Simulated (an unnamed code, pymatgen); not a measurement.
# Li₂TlBr₃: diffraction from a script

Wanted: positions, intensities and indices of the lines of Li2TlBr3. The structure is made up (other elements in a known structure type) and was relaxed with DFT (PBE) in that symmetry; it need not be stable.

Library: pymatgen 2026.9.24; kinematic powder neutron diffraction, constant wavelength, bound coherent scattering lengths of natural elements, Lorentz factor 1/(sin² θ cos θ), nuclear scattering alone.

## Run 1: neutrons of λ = 1.594 Å

Contents of run.py:

```python
from pymatgen.analysis.diffraction.neutron import NDCalculator
from pymatgen.core import Lattice, Structure

s = Structure.from_spacegroup(
    "Immm", Lattice.orthorhombic(4.32309, 5.60351, 13.59657),
    ["Tl", "Br", "Br", "Li"],
    [[0.5, 0, 0],
     [0, 0.5, 0],
     [0.5, 0.5, 0.70207],
     [0.5, 0, 0.69069]], tol=1e-3)
print(s.composition.formula, "|", len(s), "sites | density %.3f g/cm^3" % s.density)
calc = NDCalculator(wavelength=1.594)
pat = calc.get_pattern(s, two_theta_range=(0, 65))
print("2theta      d       I   hkl x multiplicity")
for tt, d, i, hkls in zip(pat.x, pat.d_hkls, pat.y, pat.hkls):
    if i >= 0.1:
        print("%7.3f %7.4f %7.2f  " % (tt, d, i) + " ".join("(" + " ".join(map(str, h["hkl"])) + ")x%d" % h["multiplicity"] for h in hkls))
```

```console
$ python run.py
```

```text
Li4 Tl2 Br6 | 12 sites | density 4.618 g/cm^3
2theta      d       I   hkl x multiplicity
 13.465  6.7983    7.06  (0 0 2)x2
 17.699  5.1808    8.78  (0 1 1)x4
 26.144  3.5238   11.05  (0 1 3)x4
 26.930  3.4228    0.24  (1 1 0)x4
 27.121  3.3991   14.23  (0 0 4)x2
 29.521  3.1282    5.10  (1 0 3)x4
 30.223  3.0572  100.00  (1 1 2)x8
 33.054  2.8018   15.56  (0 2 0)x2
 35.838  2.5904    2.14  (0 2 2)x4
 38.025  2.4465   13.76  (0 1 5)x4
 38.592  2.4119    7.88  (1 1 4)x8
 40.516  2.3018    2.11  (1 0 5)x4
 41.183  2.2661    4.36  (0 0 6)x2
 43.264  2.1620   12.04  (0 2 4)x4
 43.273  2.1615    9.55  (2 0 0)x2
 44.900  2.0870    4.75  (1 2 3)x8
 45.524  2.0599    1.40  (2 0 2)x4
 47.097  1.9949    2.81  (2 1 1)x8
 49.897  1.8895    4.70  (1 1 6)x8
 51.025  1.8505    1.23  (0 3 1)x4
 51.260  1.8425    6.53  (2 1 3)x8
 51.478  1.8352    2.99  (0 1 7)x4
 51.819  1.8240    8.86  (2 0 4)x4
 53.246  1.7786    2.64  (1 2 5)x8
 53.467  1.7717    2.86  (1 0 7)x4
 53.789  1.7619    5.54  (0 2 6)x4
 54.970  1.7269    2.91  (0 3 3)x4
 55.511  1.7114   12.58  (2 2 0)x4
 55.931  1.6996    0.82  (0 0 8)x2
 57.289  1.6626   32.53  (1 3 2)x8
 57.400  1.6596    1.91  (2 2 2)x8
 58.947  1.6199   13.11  (2 1 5)x8
 61.269  1.5641    4.52  (2 0 6)x4
 62.351  1.5396    6.02  (0 3 5)x4
 62.746  1.5309    3.51  (1 3 4)x8
 62.851  1.5286   13.12  (2 2 4)x8
 63.144  1.5222   27.84  (1 1 8)x8
 64.313  1.4975    4.30  (1 2 7)x8
```

Run time: 1.2 s on 4 threads of Arm Neoverse V2, on a shared host, peak memory 0.17 GiB.

38 lines are printed; the strongest is 112 at 30.22° (d = 3.057 Å).

## Run 2: neutrons of λ = 1.594 Å

Changes to run.py:

```diff
@@ -6 +6 @@
-    ["Tl", "Br", "Br", "Li"],
+    [{"Tl": 0.8, "Li": 0.2}, "Br", "Br", {"Li": 0.9, "Tl": 0.1}],
```

```console
$ python run.py
```

```text
Li4 Tl2 Br6 | 12 sites | density 4.618 g/cm^3
2theta      d       I   hkl x multiplicity
 13.465  6.7983    2.15  (0 0 2)x2
 17.699  5.1808    4.22  (0 1 1)x4
 22.309  4.1199    1.71  (1 0 1)x4
 26.144  3.5238   14.96  (0 1 3)x4
 26.930  3.4228    0.31  (1 1 0)x4
 27.121  3.3991   15.15  (0 0 4)x2
 29.521  3.1282    6.36  (1 0 3)x4
 30.223  3.0572  100.00  (1 1 2)x8
 33.054  2.8018   20.34  (0 2 0)x2
 35.838  2.5904    0.65  (0 2 2)x4
 38.025  2.4465   11.00  (0 1 5)x4
 38.592  2.4119    6.78  (1 1 4)x8
 40.243  2.3168    1.13  (1 2 1)x8
 40.516  2.3018    6.41  (1 0 5)x4
 41.183  2.2661    5.15  (0 0 6)x2
 43.264  2.1620   12.82  (0 2 4)x4
 43.273  2.1615   12.49  (2 0 0)x2
 44.900  2.0870    5.93  (1 2 3)x8
 45.524  2.0599    0.43  (2 0 2)x4
 47.097  1.9949    1.35  (2 1 1)x8
 49.897  1.8895    5.18  (1 1 6)x8
 51.025  1.8505    0.59  (0 3 1)x4
 51.260  1.8425    8.84  (2 1 3)x8
 51.478  1.8352    4.64  (0 1 7)x4
 51.819  1.8240    9.43  (2 0 4)x4
 53.246  1.7786    8.03  (1 2 5)x8
 53.467  1.7717    3.09  (1 0 7)x4
 53.789  1.7619    6.53  (0 2 6)x4
 54.970  1.7269    3.94  (0 3 3)x4
 55.511  1.7114   16.44  (2 2 0)x4
 55.931  1.6996    0.31  (0 0 8)x2
 57.289  1.6626   32.53  (1 3 2)x8
 57.400  1.6596    0.58  (2 2 2)x8
 58.947  1.6199   10.48  (2 1 5)x8
 61.269  1.5641    5.34  (2 0 6)x4
 62.351  1.5396    4.82  (0 3 5)x4
 62.746  1.5309    3.02  (1 3 4)x8
 62.851  1.5286   13.96  (2 2 4)x8
 63.144  1.5222   26.65  (1 1 8)x8
 64.313  1.4975    4.66  (1 2 7)x8
```

Time and hardware: 1.3 s on 4 threads of Arm Neoverse V2, on a shared host, peak memory 0.17 GiB.

40 lines are printed; the strongest is 112 at 30.22° (d = 3.057 Å), with Tl on site 1 exchanged with Li on site 4, x = 0.2.

**Reading.** The cell of run 1 is orthorhombic, Immm. All indices obey h+k+l=2n, so the lattice is body-centred (I). The space group sets no further condition on zones or rows. Absences alone leave I222, I2_12_12_1, I2mm, Im2m, Imm2 and Immm; intensities must choose among them.

[Logs are printed without paths, hosts, clocks, repeated set-up lines and the standing remarks that a program may print on its own settings, such as how far it seeks lower states.]

[A formula made up here can match a known compound.]
